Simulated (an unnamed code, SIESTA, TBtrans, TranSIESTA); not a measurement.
**Transport through two Na(110) faces with their outer planes 3.9 Å apart**

Which level of theory is enough for the transmission of two Na(110) faces with their outer planes 3.9 Å apart? The current runs along the third cell vector; the first and last atoms are layers of the leads.

Program: SIESTA 5.4.2, TranSIESTA 5.4.2, TBtrans 5.4.2 and the unnamed code. Level of theory: PBE, numerical atomic orbitals (DZP), PseudoDojo norm-conserving files converted to PSML; other levels are named step by step, in the first sound run; inputs show where later runs differ. Results are calculated unless marked as measured.

## Step 1: Set-up

The cell holds 12 atoms: 12 Na. Its edges and angles: a = 4.200 Å, b = 3.637 Å, c = 36.568 Å, α = 90.0°, β = 90.0°, γ = 54.7°. Regions: left electrode layer, 4 atoms (4 Na); scattering region, 4 atoms (4 Na); right electrode layer, 4 atoms (4 Na). The structure's axis is c.

Structure file:

```cif
data_structure
_symmetry_space_group_name_H-M 'P 1'
_symmetry_Int_Tables_number 1
_cell_length_a 4.2000
_cell_length_b 3.6373
_cell_length_c 36.5683
_cell_angle_alpha 90.000
_cell_angle_beta 90.000
_cell_angle_gamma 54.736
_cell_volume 456.13
loop_
_atom_site_label
_atom_site_type_symbol
_atom_site_fract_x
_atom_site_fract_y
_atom_site_fract_z
_atom_site_occupancy
Na1 Na 0.00000 0.00000 0.04061 1
Na2 Na 0.50000 0.00000 0.12182 1
Na3 Na 0.00000 0.00000 0.20303 1
Na4 Na 0.50000 0.00000 0.28425 1
Na5 Na 0.00000 0.00000 0.36546 1
Na6 Na 0.50000 0.00000 0.44668 1
Na7 Na 0.00000 0.00000 0.55332 1
Na8 Na 0.50000 0.00000 0.63454 1
Na9 Na 0.00000 0.00000 0.71575 1
Na10 Na 0.50000 0.00000 0.79697 1
Na11 Na 0.00000 0.00000 0.87818 1
Na12 Na 0.50000 0.00000 0.95939 1
```

## Step 2: One principal layer of the lead

First the electrode alone: a periodic run of one principal layer, saved for the self-energies. Its Fermi level is the reference for all that follows.

The input, ELEC.fdf:

```
SystemLabel ELEC
NumberOfAtoms 4
NumberOfSpecies 1
%block ChemicalSpeciesLabel
  1 11 Na
%endblock ChemicalSpeciesLabel
LatticeConstant 1.0 Ang
%block LatticeVectors
  4.200000 0.000000 0.000000
  2.100000 2.969848 0.000000
  0.000000 0.000000 11.879394
%endblock LatticeVectors
AtomicCoordinatesFormat Ang
%block AtomicCoordinatesAndAtomicSpecies
  0.000000 0.000000 1.484924 1
  2.100000 0.000000 4.454773 1
  0.000000 0.000000 7.424621 1
  2.100000 0.000000 10.394470 1
%endblock AtomicCoordinatesAndAtomicSpecies
XC.Functional GGA
XC.Authors PBE
PAO.BasisSize DZP
PAO.EnergyShift 0.01 Ry
PAO.SplitNorm 0.15
Mesh.Cutoff 300 Ry
ElectronicTemperature 300 K
Spin non-polarized
MaxSCFIterations 200
SCF.MustConverge true
SCF.DM.Tolerance 0.0001
SCF.H.Tolerance 0.001 eV
SCF.Mixer.Method Pulay
SCF.Mixer.Weight 0.05
SCF.Mixer.History 10
WriteMullikenPop 1
%block kgrid.MonkhorstPack
  6 0 0 0.0
  0 8 0 0.0
  0 0 8 0.0
%endblock kgrid.MonkhorstPack
Diag.ParallelOverK true
TS.HS.Save true
TS.DE.Save true
```

Started as:

```bash
> OMP_NUM_THREADS=1 mpirun -n 4 siesta ELEC.fdf > dzp.lead.out
```

What it wrote:

```text
[set-up: chosen lines alone; mixer, timer, moment and ruler lines and repeats of a warning are left out throughout]
                           *  WELCOME TO SIESTA  *
reinit: Reading from file ELEC.fdf
reinit: System Label: ELEC
Semicore shell(s) with  8 electrons included in the valence for Na
%block PAO.Basis                 # Define Basis set
# WARNING: This information might be incomplete!
Na                    4                    # Species label, number of l-shells
 n=2   0   1                         # n, l, Nzeta
   2.609
   1.000
 n=3   0   2                         # n, l, Nzeta
   8.808      6.635
   1.000      1.000
 n=2   1   1                         # n, l, Nzeta
   3.003
   1.000
 n=3   1   1                         # n, l, Nzeta
   8.808
   1.000
%endblock PAO.Basis
siesta: System type = bulk
initatomlists: Number of atoms, orbitals, and projectors:      4    36    32
redata: Spin configuration                          = none
redata: Mesh Cutoff                                 =   300.0000 Ry
redata: Max. number of SCF Iter                     =      200
Total number of electrons:    36.000000
siesta: k-grid: Number of k-points = 223
Attempting to read DM from file... Failed...
InitMesh: MESH = 40 x 36 x 144 = 207360
InitMesh: Mesh cutoff (required, used) =   300.000   330.900 Ry
[...]
iscf     Eharris(eV)        E_KS(eV)     FreeEng(eV)     dDmax    Ef(eV) dHmax(eV)
   scf:    1    -4973.538271    -4972.946011    -4972.950490  0.527511 -3.144149  2.258335
   scf:    2    -4972.965218    -4972.955638    -4972.960117  0.003436 -3.149838  2.123905
   scf:    3    -4973.086410    -4973.026294    -4973.030762  0.051736 -3.238092  0.020508
   scf:    4    -4973.023941    -4973.025205    -4973.029672  0.006914 -3.253671  0.272155
   scf:    5    -4973.027233    -4973.026298    -4973.030767  0.006387 -3.244132  0.001078
mix: Pulay -- inversion failed, > SVD [rank/size] 2 / 4
   scf:    6    -4973.026298    -4973.026298    -4973.030767  0.000025 -3.244096  0.000013
SCF Convergence by DM+H criterion
max |DM_out - DM_in|         :     0.0000252608
max |H_out - H_in|      (eV) :     0.0000128666
SCF cycle converged after 6 iterations
[...]
siesta: E_KS(eV) =            -4973.0263
[...]
Max    0.000003    constrained
[...]
siesta: Final energy (eV):
siesta:  Band Struct. =   -1141.735637
siesta:       Kinetic =    3028.164407
siesta:       Hartree =    2211.871726
siesta:         Edftu =       0.000000
siesta:       Eso     =       0.000000
siesta:    Ext. field =       0.000000
siesta:         Exch. =    -706.290524
siesta:         Corr. =     -40.399094
siesta:     Bulk bias =       0.000000
siesta:   Exch.-corr. =    -746.689618
siesta:  Ion-electron =   -7624.785087
siesta:       Ion-ion =   -1841.587726
siesta:       Ekinion =       0.000000
siesta: D3 dispersion =       0.000000
siesta:         Total =   -4973.026298
siesta:         Fermi =      -3.244096
[...]
WARNING: BASIS_ENTHALPY and BASIS_HARRIS_ENTHALPY files are deprecated. They will be removed in future releases.
[...]
Mulliken Atomic Populations:
Atom #   charge [q] valence [e]  Species
     1    -0.000000    9.000000  Na
     2     0.000000    9.000000  Na
     3    -0.000000    9.000000  Na
     4     0.000000    9.000000  Na
--------------------
 Total     0.000000
[...]
Job completed
Job completed
```

Elapsed: 2.7 s, on 4 MPI ranks of Intel Xeon 6975P-C (Granite Rapids), shared host; peak memory 0.75 GiB.

This step gave:

* free energy: -4973.0308 eV
* Fermi energy: -3.244 eV
* orbitals: 36
* largest coupling past the next principal layer: 0 eV

SIESTA lists orbital radii in bohr. The longest on the lead's atoms, 8.81 bohr, is 4.66 Å, so two such orbitals overlap up to 9.32 Å; the nearest atoms of layers two apart are 15.00 Å apart. The projectors of the pseudopotentials let the Hamiltonian reach a little farther than the overlap.

A principal layer may touch only the next one. The stored Hamiltonian has no element past the next layer.

## Step 3: Self-consistent junction, 0 V, case PBE, DZP

This step: PBE, numerical atomic orbitals (DZP), PseudoDojo norm-conserving files converted to PSML; open system by non-equilibrium Green functions (TranSIESTA 5.4.2).

The scattering region is made self-consistent with the leads attached; the density comes from a contour in the complex plane, and the charge is free to flow in or out.

The input, DEV.fdf:

```
SystemLabel DEV
NumberOfAtoms 12
NumberOfSpecies 1
%block ChemicalSpeciesLabel
  1 11 Na
%endblock ChemicalSpeciesLabel
LatticeConstant 1.0 Ang
%block LatticeVectors
  4.200000 0.000000 0.000000
  2.100000 2.969848 0.000000
  0.000000 0.000000 36.568333
%endblock LatticeVectors
AtomicCoordinatesFormat Ang
%block AtomicCoordinatesAndAtomicSpecies
  0.000000 0.000000 1.484924 1
  2.100000 0.000000 4.454773 1
  0.000000 0.000000 7.424621 1
  2.100000 0.000000 10.394470 1
  0.000000 0.000000 13.364318 1
  2.100000 0.000000 16.334167 1
  0.000000 0.000000 20.234167 1
  2.100000 0.000000 23.204015 1
  0.000000 0.000000 26.173864 1
  2.100000 0.000000 29.143712 1
  0.000000 0.000000 32.113561 1
  2.100000 0.000000 35.083409 1
%endblock AtomicCoordinatesAndAtomicSpecies
XC.Functional GGA
XC.Authors PBE
PAO.BasisSize DZP
PAO.EnergyShift 0.01 Ry
PAO.SplitNorm 0.15
Mesh.Cutoff 300 Ry
ElectronicTemperature 300 K
Spin non-polarized
MaxSCFIterations 200
SCF.MustConverge true
SCF.DM.Tolerance 0.002
SCF.H.Tolerance 0.03 eV
TS.SCF.DM.Tolerance 0.0001
TS.SCF.H.Tolerance 2.205e-04 Ry
SCF.Mixer.Method Pulay
SCF.Mixer.Weight 0.05
SCF.Mixer.History 10
WriteMullikenPop 1
%block kgrid.MonkhorstPack
  6 0 0 0.0
  0 8 0 0.0
  0 0 2 0.0
%endblock kgrid.MonkhorstPack
%block TS.Elecs
  Left
  Right
%endblock TS.Elecs
%block TS.Elec.Left
  HS ELEC.TSHS
  DM-init bulk
  chemical-potential Left
  semi-inf-direction -A3
  electrode-position 1
  bulk true
  Eta 0.0001 eV
  Out-of-core true
  tbt.Out-of-core false
%endblock TS.Elec.Left
%block TS.Elec.Right
  HS ELEC.TSHS
  DM-init bulk
  chemical-potential Right
  semi-inf-direction +A3
  electrode-position end -1
  bulk true
  Eta 0.0001 eV
  Out-of-core true
  tbt.Out-of-core false
%endblock TS.Elec.Right
%block TS.ChemPots
  Left
  Right
%endblock TS.ChemPots
%block TS.ChemPot.Left
  mu V/2
  contour.eq
    begin
      C-Left
      T-Left
    end
%endblock TS.ChemPot.Left
%block TS.Contour.C-Left
  part circle
  from -80.0 eV + V/2 to -10 kT + V/2
  points 40
  method g-legendre
%endblock TS.Contour.C-Left
%block TS.Contour.T-Left
  part tail
  from prev to inf
  points 10
  method g-fermi
%endblock TS.Contour.T-Left
%block TS.ChemPot.Right
  mu -V/2
  contour.eq
    begin
      C-Right
      T-Right
    end
%endblock TS.ChemPot.Right
%block TS.Contour.C-Right
  part circle
  from -80.0 eV - V/2 to -10 kT - V/2
  points 40
  method g-legendre
%endblock TS.Contour.C-Right
%block TS.Contour.T-Right
  part tail
  from prev to inf
  points 10
  method g-fermi
%endblock TS.Contour.T-Right
TS.Elecs.Neglect.Principal true
TS.Contours.Eq.Pole 2.5 eV
%block TS.Contours.nEq
  neq
%endblock TS.Contours.nEq
%block TS.Contour.nEq.neq
  part line
  from -|V|/2 - 5 kT to |V|/2 + 5 kT
  delta 0.02 eV
  method mid-rule
%endblock TS.Contour.nEq.neq
Diag.ParallelOverK true
SaveElectrostaticPotential true
DM.UseSaveDM true
SolutionMethod transiesta
TS.Voltage 0 eV
TS.SCF.dQ.Converge false
TS.Contours.nEq.Eta 0.005 eV
```

Started as:

```bash
> OMP_NUM_THREADS=1 mpirun -n 4 siesta DEV.fdf > dzp.scf0.out
```

What it wrote:

```text
[set-up: chosen lines alone; mixer, timer, moment and ruler lines and repeats of a warning are left out throughout]
                           *  WELCOME TO SIESTA  *
reinit: Reading from file DEV.fdf
reinit: System Label: DEV
Semicore shell(s) with  8 electrons included in the valence for Na
# WARNING: This information might be incomplete!
siesta: System type = bulk
initatomlists: Number of atoms, orbitals, and projectors:     12   108    96
redata: Spin configuration                          = none
redata: Mesh Cutoff                                 =   300.0000 Ry
redata: Max. number of SCF Iter                     =      200
Total number of electrons:   108.000000
siesta: k-grid: Number of k-points = 58
Electrode: Left has very few k-points in the semi-infinite direction, at least 20 is recommended.
ts: Voltage                                         =    0.0000 Volts
ts: Electronic temperature                          =  300.000000 K
ts: Solution method                                 =    BTD
ts:           >> Electrodes <<
ts: >> Left
ts:   Semi-infinite direction for electrode         = negative wrt. E3
ts:   Chemical shift                                =    0.000000 eV
ts:   Electronic temperature                        =  300.000000 K
ts:   Bulk H, S in electrode region                 =    T
ts: >> Right
ts:   Semi-infinite direction for electrode         = positive wrt. E3
ts:   Chemical shift                                =    0.000000 eV
ts:   Electronic temperature                        =  300.000000 K
ts:   Bulk H, S in electrode region                 =    T
ts:            >> Residual contour <<
ts:    Number of poles                              =   16
ts:          >> Equilibrium contour <<
 Left principal cell is perfect!
 Right principal cell is perfect!
Attempting to read DM, EDM from TSDE file... Failed...
Attempting to read DM from file... Failed...
transiesta: Initialization run using siesta
InitMesh: MESH = 40 x 36 x 400 = 576000
InitMesh: Mesh cutoff (required, used) =   300.000   330.683 Ry
[...]
iscf     Eharris(eV)        E_KS(eV)     FreeEng(eV)     dDmax    Ef(eV) dHmax(eV)
   scf:    1   -14920.288665   -14918.469475   -14918.485623  0.526672 -3.123637  9.247655
   scf:    2   -14911.111917   -14916.607450   -14916.624448  0.038639 -3.291423 20.274473
   scf:    3   -14918.404953   -14918.725163   -14918.741325  0.029904 -3.152851  4.047678
   scf:    4   -14918.731558   -14918.730074   -14918.746041  0.003639 -3.160375  4.716177
   scf:    5   -14919.053303   -14918.926886   -14918.942717  0.041561 -3.387529  0.644024
   scf:    6   -14918.159690   -14918.701118   -14918.717004  0.032420 -3.278956  3.668528
   scf:    7   -14918.987295   -14918.942546   -14918.958422  0.022140 -3.382249  0.415711
   scf:    8   -14915.553162   -14917.812047   -14917.828512  0.052122 -3.627741  5.988890
   scf:    9   -14919.235922   -14918.688673   -14918.705566  0.025606 -3.529871  3.745210
   scf:   10   -14918.966850   -14918.937882   -14918.954120  0.023057 -3.414838  1.158288
   scf:   11   -14918.933616   -14918.935835   -14918.952097  0.000300 -3.415925  1.344156
   scf:   12   -14918.937501   -14918.942508   -14918.958678  0.002456 -3.407842  0.230248
   scf:   13   -14918.944340   -14918.943503   -14918.959657  0.000565 -3.405867  0.170021
   scf:   14   -14918.943993   -14918.943757   -14918.959901  0.000200 -3.405257  0.167036
   scf:   15   -14918.944479   -14918.944541   -14918.960642  0.001210 -3.403932  0.031177
   scf:   16   -14918.944491   -14918.944536   -14918.960636  0.000209 -3.404201  0.044102
   scf:   17   -14918.944545   -14918.944548   -14918.960649  0.000111 -3.404265  0.003833
SCF Convergence by DM+H criterion
max |DM_out - DM_in|         :     0.0001110464
max |H_out - H_in|      (eV) :     0.0038333219
SCF cycle converged after 17 iterations
[...]
*  WELCOME TO TRANSIESTA  *
[...]
transiesta: Initializing bulk DM in electrodes.
[...]
transiesta: Charge distribution, target =    108.00000
Total charge                  [Q]  :    108.00524
Device                        [D]  :     35.82341
Left                          [E1] :    35.85416
Left                 / device [C1] :     0.16384
Right                         [E2] :    35.85416
Right                / device [C2] :     0.16383
Other                         [O]  :      0.14584
Excess charge                [dQ]  :  5.24202E-03
ts-q:         D        E1        C1        E2        C2         dQ
ts-q:    35.831    35.854     0.200    35.854     0.200  0.860E-01
[...]
iscf     Eharris(eV)        E_KS(eV)     FreeEng(eV)     dDmax    Ef(eV) dHmax(eV)
ts-scf:    1   -17754.130676   -17753.472400   -17753.472400  0.018399 -3.404265  1.830252
ts-q:    35.738    35.854    -0.291    35.854    -0.296 -0.996E+00
ts-scf:    2   -17708.869255   -17741.227457   -17741.227457  0.135762 -3.404265 23.586422
ts-q:    35.822    35.854     0.158    35.854     0.159 -0.725E-02
ts-scf:    3   -17759.902019   -17752.618705   -17752.618705  0.123362 -3.404265  0.176668
ts-q:    35.822    35.854     0.165    35.854     0.160  0.719E-03
ts-scf:    4   -17752.778647   -17752.698929   -17752.698929  0.003410 -3.404265  0.262703
ts-q:    35.821    35.854     0.162    35.854     0.162  0.406E-03
ts-scf:    5   -17752.693898   -17752.696940   -17752.696940  0.001512 -3.404265  0.019417
ts-q:    35.818    35.854     0.155    35.854     0.155 -0.182E-01
ts-scf:    6   -17752.325945   -17752.516143   -17752.516143  0.002853 -3.404265  0.407050
ts-q:    35.839    35.854     0.177    35.854     0.177  0.474E-01
ts-scf:    7   -17753.392566   -17752.978114   -17752.978114  0.011435 -3.404265  1.070390
ts-q:    35.825    35.854     0.162    35.854     0.162  0.313E-02
ts-scf:    8   -17752.295687   -17752.644510   -17752.644510  0.007899 -3.404265  0.081965
ts-q:    35.823    35.854     0.161    35.854     0.161 -0.306E-03
ts-scf:    9   -17752.618922   -17752.632075   -17752.632075  0.000885 -3.404265  0.016287
mix: Pulay -- inversion failed, > SVD [rank/size] 5 / 8
ts-q:    35.823    35.854     0.160    35.854     0.160 -0.282E-02
ts-scf:   10   -17752.588028   -17752.610345   -17752.610345  0.000396 -3.404265  0.066189
ts-q:    35.823    35.854     0.161    35.854     0.161 -0.141E-02
ts-scf:   11   -17752.632679   -17752.621373   -17752.621373  0.000236 -3.404265  0.033841
ts-q:    35.823    35.854     0.161    35.854     0.161 -0.263E-03
ts-scf:   12   -17752.653919   -17752.637542   -17752.637542  0.000491 -3.404265  0.006737
ts-q:    35.823    35.854     0.161    35.854     0.161  0.257E-04
ts-scf:   13   -17752.642613   -17752.640051   -17752.640051  0.000052 -3.404265  0.000493
SCF Convergence by DM+H criterion
max |DM_out - DM_in|         :     0.0000519935
max |H_out - H_in|      (eV) :     0.0004925342
     Q(TS) - Q(dev)          :     0.0000257022
SCF cycle converged after 13 iterations
[...]
siesta: E_KS(eV) =           -14919.0863
[...]
Max    0.246030    constrained
[...]
Max    0.246030    constrained
[...]
transiesta: Charge distribution, target =    108.00000
Total charge                  [Q]  :    108.00003
Device                        [D]  :     35.82347
Left                          [E1] :    35.85416
Left                 / device [C1] :     0.16120
Right                         [E2] :    35.85416
Right                / device [C2] :     0.16120
Other                         [O]  :      0.14584
Excess charge                [dQ]  :  2.57022E-05
[...]
siesta: Final energy (eV):
siesta:  Band Struct. =   -3444.937345
siesta:       Kinetic =    9083.978603
siesta:       Hartree =    6817.118597
siesta:         Edftu =       0.000000
siesta:       Eso     =       0.000000
siesta:    Ext. field =       0.000000
siesta:         Exch. =   -2118.601029
siesta:         Corr. =    -121.155036
siesta:     Bulk bias =       0.000000
siesta:   Exch.-corr. =   -2239.756065
siesta:  Ion-electron =  -23256.983442
siesta:       Ion-ion =   -5323.443963
siesta:       Ekinion =       0.000000
siesta: D3 dispersion =       0.000000
siesta:         Total =  -14919.086269
ts:         E-dN  =       0.000000
ts:     Band Stru =   -1147.550316
ts:       Kinetic =    3027.624399
ts:      Ion-elec =  -20034.183020
ts:         Total =  -17752.640051
siesta:         Fermi =      -3.404265
siesta: Atomic forces (eV/Ang):
siesta:      1   -0.000000    0.000000   -0.068650
siesta:      2   -0.000000   -0.000000    0.064133
siesta:      3   -0.000000   -0.000000   -0.079580
siesta:      4    0.000000    0.000000    0.083410
siesta:      5   -0.000000    0.000000   -0.078613
siesta:      6    0.000000   -0.000000    0.246030
siesta:      7    0.000000   -0.000000   -0.246027
siesta:      8   -0.000000    0.000000    0.078609
siesta:      9    0.000000   -0.000000   -0.083386
siesta:     10   -0.000000    0.000000    0.079565
siesta:     11   -0.000000   -0.000000   -0.064133
siesta:     12   -0.000000    0.000000    0.068651
siesta: ----------------------------------------
siesta:    Tot    0.000000   -0.000000    0.000008
[...]
WARNING: BASIS_ENTHALPY and BASIS_HARRIS_ENTHALPY files are deprecated. They will be removed in future releases.
[...]
Mulliken Atomic Populations:
Atom #   charge [q] valence [e]  Species
     1     0.000000    9.000000  Na
     2     0.000000    9.000000  Na
     3     0.000338    8.999662  Na
     4    -0.008017    9.008017  Na
     5     0.004053    8.995947  Na
     6     0.003612    8.996388  Na
     7     0.003613    8.996387  Na
     8     0.004054    8.995946  Na
     9    -0.008018    9.008018  Na
    10     0.000338    8.999662  Na
    11     0.000000    9.000000  Na
    12    -0.000000    9.000000  Na
--------------------
 Total    -0.000026
[...]
Job completed
Job completed
```

It took 18 s on 4 MPI ranks; peak memory 0.89 GiB.

Numbers from this step:

```yaml
orbitals: 108
excess_charge_of_the_open_region: 2.57e-5 e
```

The open region is not held to a fixed charge; it ends 2.6e-5 electron over neutrality, which is small.

(Continued in part 2 of 4.)

[Logs are printed without paths, hosts, clocks, repeated set-up lines and the standing remarks that a program may print on its own settings, such as how far it seeks lower states.]

[Hosts, paths, dates, database ids (printed as entryN), source tags and the programs' standing remarks are cut or masked in the printed files.]

[The hand estimate by Mott's formula is printed only where it lies within 25 % of the full integral.]
